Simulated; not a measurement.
# MgAs2 (built on the sites of a database entry of SrN2): phonon inputs changed

Which inputs matter for the phonons of MgAs2 (built on the sites of a database entry of SrN2), and which break the run?

Program: an electronic-structure code. Level of theory: DFT PBE+D3(BJ), scalar-relativistic, plane waves, PAW. Results are calculated unless marked as measured.

This is a report of a sequence of runs, with most program output left out.

The structure was built from a prototype and need not be the compound's stable phase.

## (1) Set-up

The structure is tetragonal, space group I4/mmm (No. 139). The conventional cell has a = 3.625 Å, b = 3.625 Å, c = 8.603 Å, α = 90.00°, β = 90.00°, γ = 90.00°. Nearest to Mg lie 10 As at 2.85 to 3.04 Å. Nearest to As lie 1 As at 2.51 Å and 5 Mg at 2.85 to 3.04 Å. Farther neighbours are not listed.

## (2) Linear response at the zone centre

The cell comes from relaxations at this level that are not shown. The zone centre comes first: it holds the modes that light can see, as far as symmetry allows. No field response is asked, since the mesh shows no gap.

File input.yaml:

```yaml
crystal:
  lattice:
    - [-1.8124776068, 1.8124776068, 4.3016932917]
    - [1.8124776068, -1.8124776068, 4.3016932917]
    - [1.8124776068, 1.8124776068, -4.3016932917]
  atoms:
    - { symbol: Mg, position: [0.0, 0.0, 0.0] }
    - { symbol: As, position: [0.3539007466, 0.3539007466, 0.0] }
    - { symbol: As, position: [0.6460992534, 0.6460992534, 0.0] }
kpoints:
  mp_grid: { grid: [16, 16, 16] }
hamiltonian:
  xc: pbe
  dispersion: d3bj
scf:
  occupations: { method: methfessel_paxton, width: 0.2 }
output:
  eigenvalues: true
phonons:
  method: dfpt
```

Launch:

```console
$ dft run input.yaml --threads 8 --pin off --max-ram 14336MiB --backend cpu --events-out ev --progress --plain --runs-dir out
```

Elapsed: 41 s, on 8 threads of AMD EPYC 9R14 (Zen 4), shared host; peak memory 2.7 GiB.

Numbers from this step:

```yaml
volume_per_atom: 18.84 Å³
gap_on_the_k_mesh: 0 eV
sum_rule_residual_before_enforcement: 1.85e-5 eV/Å²
point_group: 4/mmm
highest_optical_mode_at_the_zone_centre_no_lo_to_term: 221.8 cm⁻¹
lowest_optical_zone_centre_mode: 90.24 cm⁻¹
```

Patterns of degenerate modes are one choice out of their space. The modes at Γ (shares of kinetic energy by element, %):

| mode | frequency (cm⁻¹) | symmetry | Mg % | As % |
| --- | --- | --- | --- | --- |
| 1 | 0.0 | acoustic | 14 | 86 |
| 2 | 0.0 | acoustic | 14 | 86 |
| 3 | 0.0 | acoustic | 14 | 86 |
| 4 | 90.2 | Eg | 0 | 100 |
| 5 | 90.2 | Eg | 0 | 100 |
| 6 | 150.3 | A1g | 0 | 100 |
| 7 | 175.3 | A2u | 86 | 14 |
| 8 | 221.8 | Eu | 86 | 14 |
| 9 | 221.8 | Eu | 86 | 14 |

Displacements in mode 4 (90.2 cm⁻¹), the largest set to 1:
```
Mg1  0.00  0.00  0.00
As2  1.00 -0.17  0.00
As3 -1.00  0.17  0.00
```

Displacements in mode 7 (175.3 cm⁻¹), the largest set to 1:
```
Mg1  0.00  0.00  1.00
As2  0.00  0.00 -0.16
As3  0.00  0.00 -0.16
```

Before it was imposed, the acoustic sum rule was missed by 1.8e-5 eV/Å². Small misses are needed for a sound result but don't prove that mesh and cutoff are converged. The lowest optical mode is real, 90.2 cm⁻¹.

## (3) Phonons on a q mesh

Stability and thermal properties need the whole zone. Linear response on a 4×4×4 q mesh gives force constants as far as a supercell of that size would.

input.yaml, as its differences from that of step 2:

```diff
@@ -20 +20,10 @@
   method: dfpt
+  qmesh: [4, 4, 4]
+  temperatures: { t_max: 1000, t_step: 50 }
+  qpath:
+    path:
+      - [[0.0, 0.0, 0.0], [0.0, 0.0, 0.5], [0.25, 0.25, 0.25], [0.0, 0.5, 0.0], [0.0, 0.0, 0.0], [0.5, 0.5, -0.5], [0.29438195, 0.70561805, -0.29438195]]
+      - [[-0.29438195, 0.29438195, 0.29438195], [0.0, 0.0, 0.0]]
+      - [[0.0, 0.0, 0.5], [-0.08876391, 0.08876391, 0.5]]
+      - [[0.5, 0.5, -0.08876391], [0.5, 0.5, -0.5]]
+    npoints: 10
```

Wall time 33 min (8 threads); peak memory 10 GiB.

Numbers from this step:

* sum-rule residual before enforcement: 1.98e-5 eV/Å²
* lowest frequency on the path: -66.31 cm⁻¹
* highest frequency on the path or at a solved wavevector: 252.2 cm⁻¹
* lowest mode on the q mesh (acoustic modes at Γ apart): -66.31 cm⁻¹

Frequencies (cm⁻¹) solved at each irreducible wavevector; negative means imaginary. Frequencies by wavevector, by row:

| q in reciprocal lattice units | star | mode 1 | mode 2 | mode 3 | mode 4 | mode 5 | mode 6 | mode 7 | mode 8 | mode 9 |
| --- | --- | --- | --- | --- | --- | --- | --- | --- | --- | --- |
| 0 0 0 | 1 | 0 | 0 | 0 | 90.2 | 90.2 | 150.3 | 175.3 | 221.8 | 221.8 |
| 0 0 0.25 | 4 | -20.7 | 39.7 | 43 | 66.2 | 98.3 | 156.3 | 184.9 | 229.9 | 231.6 |
| 0 0 -0.5 | 2 | -66.3 | 39.9 | 48.3 | 89.1 | 92.9 | 172.8 | 179.9 | 235.4 | 240.7 |
| 0 0.25 0 | 8 | 28.8 | 52.9 | 54.9 | 77.5 | 83.5 | 148 | 184.8 | 207.8 | 229.8 |
| 0 0.25 0.25 | 16 | -9.9 | 51.3 | 60.9 | 72.7 | 86.3 | 157.9 | 183.8 | 220.1 | 242.1 |
| 0 -0.5 0 | 4 | 48.6 | 52.5 | 72.8 | 74 | 107.6 | 122.9 | 192.2 | 197.4 | 243 |
| 0 -0.5 0.25 | 8 | -41.2 | 47.4 | 59.6 | 81.5 | 93.1 | 136.3 | 182.1 | 226.9 | 231.2 |
| 0.25 0.25 0.25 | 2 | 33.2 | 33.2 | 37.5 | 89.2 | 89.2 | 139 | 189.8 | 237.9 | 237.9 |
| 0.25 0.25 -0.25 | 2 | -15.7 | 16.7 | 16.7 | 79.5 | 79.5 | 140.8 | 194.6 | 220.8 | 220.8 |
| 0.25 -0.5 -0.5 | 8 | -16.3 | 40.6 | 46.9 | 76 | 77.8 | 144.7 | 185 | 210.9 | 245.3 |
| 0.25 -0.25 0.25 | 4 | -17.4 | 36.9 | 67.5 | 74 | 105.1 | 134.1 | 192.8 | 197.2 | 245.3 |
| 0.25 -0.25 -0.5 | 4 | -29 | 57.6 | 62.2 | 86 | 86.7 | 148.4 | 184.4 | 230.1 | 231.2 |
| -0.5 -0.5 -0.5 | 1 | 21.5 | 21.5 | 63.5 | 82.2 | 82.2 | 172.4 | 189.1 | 218.6 | 218.6 |

Symmetry leaves 13 wavevectors to solve. The lowest mode among them, the acoustic zeros apart, lies at q = (0, 0, -0.5) and is imaginary, 66.3i cm⁻¹, so the energy falls along it.

## (4) Test: Raman by displacements

The change under test: Raman by displacements. Against the base run the input also has a cap on SCF iterations.

input.yaml, the sections that differ from step 3:

```yaml
scf:
  occupations: { method: methfessel_paxton, width: 0.2 }
  max_iter: 80
phonons:
  method: fd
  supercell: [1, 1, 1]
  raman: true
# crystal, kpoints, hamiltonian, output: as in step 3
```

The job ended after 0.03 s (8 threads; peak memory 0.042 GiB).

The program refused the input before any cycle.

The program's message: “Error: invalid value for `phonons.raman`: set with method: fd — Raman tensors are formed of the response to a field inside a basis, which finite displacements do not solve; remove raman or use method: …”

The fault put into the input: Raman tensors asked of finite displacements.

## (5) Test: a typed displacement of 0.01 Å

The change under test: a typed displacement of 0.01 Å. A short step drowns in force noise and a long one picks up anharmonic terms. Against the base run the input also has finite displacements, to which this key belongs, in place of linear response, in a 2×2×2 supercell.

input.yaml, the sections that differ from step 4:

```yaml
scf:
  occupations: { method: methfessel_paxton, width: 0.2 }
phonons:
  method: fd
  supercell: [2, 2, 2]
  temperatures: { t_max: 1000, t_step: 50 }
  qpath:
    path:
      - [[0.0, 0.0, 0.0], [0.0, 0.0, 0.5], [0.25, 0.25, 0.25], [0.0, 0.5, 0.0], [0.0, 0.0, 0.0], [0.5, 0.5, -0.5], [0.29438195, 0.70561805, -0.29438195]]
      - [[-0.29438195, 0.29438195, 0.29438195], [0.0, 0.0, 0.0]]
      - [[0.0, 0.0, 0.5], [-0.08876391, 0.08876391, 0.5]]
      - [[0.5, 0.5, -0.08876391], [0.5, 0.5, -0.5]]
    npoints: 10
  amplitude: 0.01
# crystal, kpoints, hamiltonian, output: as in step 4
```

It took 4 min on 8 threads; peak memory 11 GiB.

The run was cut off at the time limit after its SCF cycle had converged; no result of it is taken.

The program's message: “Warning: rende”

## (6) What came out

| Quantity | Value |
| --- | --- |
| highest optical mode at the zone centre (no LO-TO term), base | 222 cm⁻¹ |
| lowest optical zone-centre mode, base | 90.2 cm⁻¹ |

In words: With Raman by displacements the run was refused at the start: Raman tensors asked of finite displacements. With a typed displacement of 0.01 Å the run was stopped at its time limit after 241 s, which says nothing on the setting. The base run itself has imaginary modes: it ran to its end, but the structure is not a minimum. With no gap, or one that is small against the smearing, the frequencies hang on the k mesh and the smearing, most of all near Kohn anomalies. In the phonons the program treats the change of the C6 weights of the dispersion term with coordination only in part. The starting cell was built on a prototype and not taken from a measurement, so the phase need not exist. These are harmonic frequencies at zero temperature: anharmonic shifts, linewidths and thermal expansion are left out.

[Logs are printed without paths, hosts, clocks, repeated set-up lines and the standing remarks that a program may print on its own settings, such as how far it seeks lower states.]

[Hosts, paths, dates, database ids (printed as entryN), source tags and the programs' standing remarks are cut or masked in the printed files.]
